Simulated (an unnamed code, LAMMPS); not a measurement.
# Rapidly quenched Si57Al14Cu29 (at. %) (111 atoms): cheaper and dearer calculations compared, part 3 of 4

Aim: see how far forces, energy and pressure of rapidly quenched Si57Al14Cu29 (at. %) (111 atoms) move when the settings change, and what each change costs. A setting counts as converged where the r.m.s. difference of forces stays under 1 % of the r.m.s. force.

unnamed code; Kohn-Sham DFT, PBE, PAW (set soft_2), plane waves.

The cell: 63 Si, 16 Al and 32 Cu. The quench rate of 10 K/ps far exceeds what a furnace or splat quench reaches. The network of bonds at the start is that of the classical potential that made the cell. Only the Γ point is sampled in the main run, in a cell whose shortest periodic width is 12 Å.

So far. Step 9 (Own harder PAW set (900 eV)): Forces differ from the reference by 0.97 meV/Å r.m.s., 0.16 % of their size. It took 1.8 min and 15 cycles; the reference's time can't be set against it, since the two runs asked for unlike analyses. Step 10 (K-mesh 2×2×2): Forces differ from the reference by 127 meV/Å r.m.s., 20 % of their size, far over a tolerance of 1 %; the energy by +2.6 meV/atom and the pressure by +0.13 GPa.

## Step 11: Support functions medium

With localised support functions most steps grow linearly with size, though the diagonalisation grows faster unless the density matrix is cut; this run measures error and cost at this size.

This step: Kohn-Sham DFT, PBE, PAW (set soft_2), localised support functions (medium) (unnamed code).

File input.yaml:

```yaml
crystal:
  lattice:
    - [12.19003, 0.0, 0.0]
    - [0.0, 12.19003, 0.0]
    - [0.0, 0.0, 12.19003]
  atoms:
    [... the 111 atom lines of step 3 ...]
kpoints:
  mp_grid: { grid: [1, 1, 1] }
hamiltonian:
  xc: pbe
scf:
  occupations: { method: gaussian, width: 0.05 }
  eigensolver: { kind: { support_functions: { accuracy: medium } } }
  max_iter: 150
output:
  forces: true
  stress: true
  populations: true
  dos:
    method: { smearing: { sigma: 0.08 } }
    de: 0.1
    projected: { site_lists: { Al: [Al], Cu: [Cu], Si: [Si] } }
  eigenvalues: true
```

On the command line:

```bash
$ dft run input.yaml --threads 8 --pin off --max-ram 15872MiB --backend cpu --events-out ev --progress --plain --runs-dir out
```

Numbers of over 12 decimals in the logs are rounded to 6 here.

What it wrote:

```text
Warning: scf.eigensolver.kind.support_functions: disabling space-group detection — the functions' gradient is summed over unrotated k-points, so no spatial operation reduces the k-mesh or symmetrises the density; time reversal is kept, so that k and −k are solved as one point where they differ and the mesh holds both, and exact exchange and, on two spinor components, a DFT+U term hold to it where the run has them: [...]
settings of this run that can trade accuracy for cost: scf.eigensolver.kind.support_functions [...]
[...]
Crystal: 111 atoms, lattice volume = 1811.400 Å³
Basis set: ecut = 420 eV, 35513 PW (Γ), exchange–correlation on 180×180×180 points (8 copies of the dense FFT grid, shifted against one another)
Bands: 545, of which v1, the nominal top of the filled ones, is band 454 counted from 1 (453 counted from 0)
Symmetry: 1 space group operations
k-points: 1
[...]
SCF iter   1: F=—  HF=-260668.634986 eV  |F-HF|=—  |Δ(HF+E_count)|=         —  Δρ=2.65e-1  dr2=1.41e3  ethr=1.00e-1
[...]
SCF iter  14: F=—  HF=-260620.342497 eV  |F-HF|=—  |Δ(HF+E_count)|=   8.63e-3  Δρ=2.09e-5  dr2=6.42e-6  ethr=1.15e-9  κ⁻¹=3.8e-5(r=7)
SCF iter  15: F=-260620.349327 eV  HF=-260620.349328 eV  |F-HF|=1.34e-6  |Δ(HF+E_count)|=   6.83e-3  Δρ=9.05e-6  dr2=1.19e-6  ethr=7.07e-10
SCF 1 converged in 15 iterations: F = -260620.431257 eV  dr2 = 1.19e-6
[...]
output.dos: on the support functions the solved levels are converged up to 2.323 eV from the Fermi level, so that the curves end at 1.848 eV, below the run's highest bands: a larger scf.n_extra_bands or scf.max_iter (beside forces or a stress its default or more) can extend them
SCF converged after 15 iterations
Stability not checked: this state was not tested for a lower state beside it, because the mixer in use, unlike msr1, does not test its closes by its own steps (another_mixer; see scf.mixing.algorithm and scf.lower_state_search)
Free energy (F): -260620.431257 eV
[...]
Internal energy: -260620.368794 eV  (E = F + TS)
E sigma→0 (E₀):  -260620.400026 eV
Entropy (-TS):   -0.062463 eV (-0.563 meV/atom)
Fermi energy:    9.425404 eV
[...]
Σ components = -260620.431257   (vs F -260620.431257, Δ=0.00e0)
--- Forces (eV/Å), atoms counted from 1 ---
  atom   1  Si    -0.09222592     0.47914828     0.23833943
  atom   2  Si     0.37028374     0.29603266    -0.30719081
  atom   3  Si    -1.15319924    -0.08758128    -0.09501693
  atom   4  Si     0.00287463     0.03718276     0.74929331
[...]
atom 111  Cu    -0.72349857    -0.79251462    -0.12566308
  max |Σ_I F_I| component: 6.29e-3 eV/Å
--- Stress (GPa, compression-positive) ---
       -2.736099       0.404121       0.212056
        0.404121      -1.912121      -0.343762
        0.212056      -0.343764      -2.519730
  P = ⅓ Tr σ = -2.3893 GPa (-23.893 kbar)
--- Band table (eV) ---
[...]
--- Löwdin populations: 111 sites ---
  site symbol       q [e]
     0     Si      4.1511
     1     Si      4.4451
     2     Si      4.2956
[...]
110     Cu     18.3147
  spilling = 0.009199 (of n_electrons = 908.000000)
[...]
```

Wall time 1.7 min (8 threads of Arm Neoverse V2, shared host); peak memory 3.3 GiB.

The program notes that the band table was not solved further than the SCF left it and it switched symmetry off.

Keys that differ from the reference: support_functions.accuracy = "medium" and scf.max_iter = 150.

Forces differ from the reference by 0.82 meV/Å r.m.s., 0.13 % of their size, well within a tolerance of 1 %; the energy by -1.2 meV/atom. It took 1.7 min and 15 cycles; the reference's time can't be set against it, since the two runs asked for unlike analyses.

## Step 12: Another setting: scf.n_extra_bands = 4

Changed here: scf.n_extra_bands = 4.

This step: Kohn-Sham DFT, PBE, PAW (set soft_2), plane waves (unnamed code).

Changes to input.yaml since step 11:

```diff
@@ -13,4 +13,3 @@
   occupations: { method: gaussian, width: 0.05 }
-  eigensolver: { kind: { support_functions: { accuracy: medium } } }
-  max_iter: 150
+  n_extra_bands: 4
 output:
```

What it wrote:

```text
[...]
Crystal: 111 atoms, lattice volume = 1811.400 Å³
Basis set: ecut = 420 eV, 35513 PW (Γ), exchange–correlation on 180×180×180 points (8 copies of the dense FFT grid, shifted against one another)
Bands: 458, of which v1, the nominal top of the filled ones, is band 454 counted from 1 (453 counted from 0)
Symmetry: 1 space group operations
[...]
k-points: 1
[...]
SCF iter   1: F=—  HF=-260620.452151 eV  |F-HF|=—  |Δ(HF+E_count)|=         —  Δρ=4.97e-3  dr2=1.09e0  ethr=1.77e-3  ⟨swp⟩=5.0  Hψ=1930  notcnv=0
[...]
SCF iter  17: F=-260620.301419 eV  HF=-260620.301419 eV  |F-HF|=7.39e-9  |Δ(HF+E_count)|=   1.33e-8  Δρ=7.11e-7  dr2=1.27e-8  ethr=1.10e-11  ⟨swp⟩=2.0  Hψ=1502  notcnv=0
SCF 1 converged in 17 iterations: F = -260620.301419 eV  dr2 = 1.27e-8
[...]
SCF converged after 17 iterations
Free energy (F): -260620.301419 eV
[...]
Internal energy: -260620.238525 eV  (E = F + TS)
E sigma→0 (E₀):  -260620.269972 eV
Entropy (-TS):   -0.062894 eV (-0.567 meV/atom)
Fermi energy:    9.425746 eV
[...]
--- Forces (eV/Å), atoms counted from 1 ---
  atom   1  Si    -0.09188967     0.47891590     0.23832954
  atom   2  Si     0.36951020     0.29560152    -0.30792159
  atom   3  Si    -1.15121795    -0.08873635    -0.09457952
  atom   4  Si     0.00380269     0.03716977     0.74931273
  atom   5  Si     0.46121815    -0.25935428     0.28480446
  atom   6  Si     0.21570291     0.29484022     1.33399978
  atom   7  Si    -0.09853800    -0.74251480    -0.19983859
  atom   8  Si     0.16954638     0.29808020    -0.04875199
  atom   9  Si    -0.77039483    -1.03561585     0.49719637
  atom  10  Si    -0.60719723    -0.48455897    -0.69161005
  atom  11  Si     0.02622740     0.06226396     0.25713515
  atom  12  Si     0.17980623     0.47842796    -0.03851719
  atom  13  Si    -0.46766432    -0.08044884    -0.03685471
  atom  14  Si    -1.62649627    -2.08649252    -0.62750281
[...]
atom 110  Cu    -0.36789071    -0.29559070    -0.62735338
  atom 111  Cu    -0.72133637    -0.79155131    -0.12450804
  max |Σ_I F_I| component: 2.58e-5 eV/Å
--- Stress (GPa, compression-positive) ---
       -2.742848       0.403769       0.212703
        0.403769      -1.918416      -0.343124
        0.212703      -0.343124      -2.526296
  P = ⅓ Tr σ = -2.3959 GPa (-23.959 kbar)
--- Band table (eV) ---
[...]
--- Löwdin populations: 111 sites ---
  site symbol       q [e]
     0     Si      4.1511
     1     Si      4.4449
     2     Si      4.2955
[...]
110     Cu     18.3150
  spilling = 0.009193 (of n_electrons = 908.000000)
```

It took 30 s on 8 threads; peak memory 2.8 GiB.

Forces differ from the reference by 0.005 meV/Å r.m.s., 9.0e-4 % of their size, well within a tolerance of 1 %.

## Step 13: All settings compared

Differences are against the plane-wave reference (Kohn-Sham DFT, PBE, PAW (set soft_2), plane waves), whose r.m.s. force component is 0.618 eV/Å. Energies are set beside the reference only for runs with its functional, potentials and electron count. The program adds a Pulay correction for the finite basis to its stress, so pressure follows the cutoff otherwise than in a code without one. Times are for 8 threads of Arm Neoverse V2, shared host. The reference's time includes grids, which some other runs skip.

| run | Δ force, r.m.s. (meV/Å) | share of r.m.s. force (%) | Δ energy (meV/atom) | Δ pressure (GPa) | cycles | time | host memory (GiB) |
| --- | --- | --- | --- | --- | --- | --- | --- |
| reference | - | - | - | - | 11 | 29 s | 3.0 |
| accuracy high | 0.006 | 0.001 | 0 | 0 | 15 | 33 s | 3.0 |
| dispersion D3(BJ)+ATM ‡ | 8.06 | 1.30 | - | -3.34 | 11 | 27 s | 3.0 |
| cutoff 600 eV | 0.287 | 0.0464 | -1.04 | -0.0024 | 12 | 43 s | 4.5 |
| cutoff 200 eV | 122 | 19.7 | 4507 | 1.73 | 13 | 12 s | 1.4 |
| functional r2SCAN (500 eV) | 60.2 | 9.74 | - | -2.19 | 17 | 66 s | 5.5 |
| own harder PAW set (900 eV) | 0.969 | 0.157 | - | 0.0147 | 15 | 1.8 min | 8.1 |
| k-mesh 2×2×2 | 127 | 20.5 | 2.62 | 0.127 | 11 | 4.8 min | 12 |
| support functions medium | 0.818 | 0.132 | -1.17 | 0.0066 | 15 | 1.7 min | 3.3 |
| scf.n_extra_bands = 4 | 0.005 | 9.0e-4 | 0 | 0 | 17 | 30 s | 2.8 |

‡ The program warns that the dispersion model switches parameters near this geometry, so part of these differences may be an artefact.

## Step 14: The reference in detail

The comparisons rest on this run, so its electronic structure is set out here.

Neighbours are counted within 3.02 Å (Si-Si), 3.08 Å (Si-Cu), 3.09 Å (Si-Al), 3.12 Å (Cu-Cu), 3.12 Å (Cu-Al), 3.12 Å (Al-Al), cutoffs set anew for this text.

Length of the force by element and coordination:

| element | coordination | atoms | mean length of the force (eV/Å) | spread | least | most |
| --- | --- | --- | --- | --- | --- | --- |
| Al | all | 16 | 0.999 | 0.687 | 0.147 | 2.85 |
| Al | 7 | 1 | 1.73 | 0 | 1.73 | 1.73 |
| Al | 8 | 6 | 0.824 | 0.422 | 0.147 | 1.47 |
| Al | 9 | 7 | 1.18 | 0.842 | 0.228 | 2.85 |
| Al | 10 | 2 | 0.529 | 0.264 | 0.265 | 0.793 |
| Cu | all | 32 | 0.812 | 0.595 | 0.210 | 3.06 |
| Cu | 6 | 3 | 1.48 | 0.708 | 0.684 | 2.41 |
| Cu | 7 | 17 | 0.813 | 0.630 | 0.299 | 3.06 |
| Cu | 8 | 8 | 0.664 | 0.393 | 0.210 | 1.40 |
| Cu | 9 | 3 | 0.641 | 0.196 | 0.39 | 0.868 |
| Cu | 10 | 1 | 0.472 | 0 | 0.472 | 0.472 |
| Si | all | 63 | 0.850 | 0.639 | 0.183 | 3.54 |
| Si | 5 | 1 | 1.58 | 0 | 1.58 | 1.58 |
| Si | 6 | 7 | 1.08 | 1.04 | 0.266 | 3.54 |
| Si | 7 | 16 | 1.13 | 0.697 | 0.367 | 2.72 |
| Si | 8 | 26 | 0.754 | 0.480 | 0.268 | 2.12 |
| Si | 9 | 9 | 0.583 | 0.221 | 0.386 | 0.961 |
| Si | 10 | 4 | 0.380 | 0.155 | 0.183 | 0.616 |

Löwdin charges by element and coordination (they lack the spilled electrons, 0.075 e an atom on average):

| element | coordination | atoms | mean charge (e) | spread | least | most |
| --- | --- | --- | --- | --- | --- | --- |
| Al | all | 16 | 0.0296 | 0.0782 | -0.121 | 0.148 |
| Al | 7 | 1 | 0.0207 | 0 | 0.0207 | 0.0207 |
| Al | 8 | 6 | 0.0631 | 0.0359 | 9.0e-4 | 0.111 |
| Al | 9 | 7 | -0.0269 | 0.0753 | -0.121 | 0.119 |
| Al | 10 | 2 | 0.131 | 0.0166 | 0.115 | 0.148 |
| Cu | all | 32 | 0.654 | 0.0347 | 0.511 | 0.710 |
| Cu | 6 | 3 | 0.683 | 0.0144 | 0.671 | 0.703 |
| Cu | 7 | 17 | 0.651 | 0.0423 | 0.511 | 0.710 |
| Cu | 8 | 8 | 0.653 | 0.021 | 0.616 | 0.685 |
| Cu | 9 | 3 | 0.642 | 0.0177 | 0.626 | 0.667 |
| Cu | 10 | 1 | 0.657 | 0 | 0.657 | 0.657 |
| Si | all | 63 | -0.207 | 0.0926 | -0.445 | -0.0254 |
| Si | 5 | 1 | -0.311 | 0 | -0.311 | -0.311 |
| Si | 6 | 7 | -0.183 | 0.076 | -0.265 | -0.0317 |
| Si | 7 | 16 | -0.240 | 0.108 | -0.445 | -0.0624 |
| Si | 8 | 26 | -0.204 | 0.0807 | -0.390 | -0.0254 |
| Si | 9 | 9 | -0.190 | 0.100 | -0.393 | -0.0719 |
| Si | 10 | 4 | -0.153 | 0.0364 | -0.197 | -0.0959 |

States in the cell by windows of 1 eV, zero at the Fermi level; the larger projections on atomic orbitals stand beside the total:

| from (eV) | to (eV) | total | Cu d | Si p | Si s | Al p |
| --- | --- | --- | --- | --- | --- | --- |
| -18 | -13 | 0.0 | 0.0 | 0.0 | 0.0 | 0.0 |
| -13 | -12 | 2.0 | 0.0 | 0.1 | 1.2 | 0.0 |
| -12 | -11 | 9.3 | 0.0 | 1.8 | 4.9 | 0.6 |
| -11 | -10 | 17.4 | 0.2 | 4.0 | 8.7 | 1.4 |
| -10 | -9 | 21.4 | 0.4 | 5.2 | 10.5 | 2.0 |
| -9 | -8 | 22.3 | 1.3 | 5.2 | 12.1 | 1.8 |
| -8 | -7 | 34.2 | 3.2 | 8.6 | 17.8 | 2.2 |
| -7 | -6 | 28.9 | 3.7 | 10.2 | 9.0 | 2.0 |
| -6 | -5 | 34.8 | 9.7 | 14.9 | 3.6 | 2.3 |
| -5 | -4 | 111.7 | 73.5 | 26.9 | 3.9 | 3.5 |
| -4 | -3 | 188.2 | 159.6 | 17.7 | 3.5 | 3.4 |
| -3 | -2 | 76.6 | 39.2 | 22.4 | 6.8 | 3.6 |
| -2 | -1 | 56.7 | 12.9 | 26.8 | 7.0 | 4.2 |
| -1 | 0 | 48.3 | 5.8 | 25.8 | 5.5 | 4.1 |
| 0 | 1 | 44.3 | 3.1 | 25.1 | 5.2 | 3.8 |
| 1 | 2 | 49.6 | 2.3 | 27.8 | 5.1 | 4.7 |
| 2 | 3 | 49.7 | 1.6 | 24.3 | 4.3 | 6.1 |
| 3 | 4 | 41.1 | 0.9 | 19.8 | 2.8 | 5.2 |

The curve was stored every 0.10 eV, coarse against its broadening of 0.08 eV, so these counts are rough.

The stored curve holds about 652 of the 908 electrons; the rest, give or take the few that broadening carries across the Fermi level, lie in deeper levels below its range.

The levels nearest the highest filled one (over half full), pooled over k-points and spins:

| level less the highest filled one (eV) | occupation |
| --- | --- |
| -0.187 | 2 |
| -0.147 | 2 |
| -0.122 | 2 |
| -0.0872 | 2.00 |
| -0.0317 | 1.87 |
| 0 | 1.46 |
| 0.041 | 0.589 |
| 0.0846 | 0.076 |
| 0.135 | 0.001 |
| 0.171 | 0 |
| 0.301 | 0 |
| 0.329 | 0 |

Valence density in the ac plane at fractional y = 0.147, with atoms of Si and Al and Cu within 0.2 Å of it. It is the smooth field of the valence electrons, not physical close to the nuclei.

Ten steps, logarithmic in the rise over the least value, from '0' (0 e/Å³) to '9' (45 e/Å³), each cell a mean:
```
0001111100001100100000000000000000
0011100110000110000000111100011110
1111101111000000000001000110110011
1111111110000000000001100100011111
1111000000000000000000111100001111
0111000000000000000001222100001100
0011110000000000000013686200011100
0011011000000001101114897311100010
0010011000000001000112453100100010
0001111000000001101100000000011100
0001100000000000111000000000000000
0123210000000000110000001110000000
1245410000000002453100026741000111
0123210000000015996100148972000110
0000000000111114774100025641000000
0000000001111111111110001111000000
0000000001111000011111100111100000
0000000000110000001000111111110000
0000011000000000001101100011110000
0000111111110000000111000000000000
0001111112221000000010000000000000
0001111111111000000110000000000000
0000000000001111100110000000000000
0001110000001100110000000000000000
```
Columns run along a (12.2 Å), rows up along c (12.2 Å). Atoms in or near the plane, at fractional coordinates: Si at (0.50, 0.63), Si at (0.69, 0.87), Si at (0.16, 0.92), Si at (0.59, 0.25), Al at (0.31, 0.79), Cu at (0.49, 0.42), Cu at (0.73, 0.43), Cu at (0.68, 0.69).

(Part 3 of 4 ends here.)

[Logs are printed without paths, hosts, clocks, repeated set-up lines and the standing remarks that a program may print on its own settings, such as how far it seeks lower states.]

[Hosts, paths, dates, database ids (printed as entryN), source tags and the programs' standing remarks are cut or masked in the printed files.]
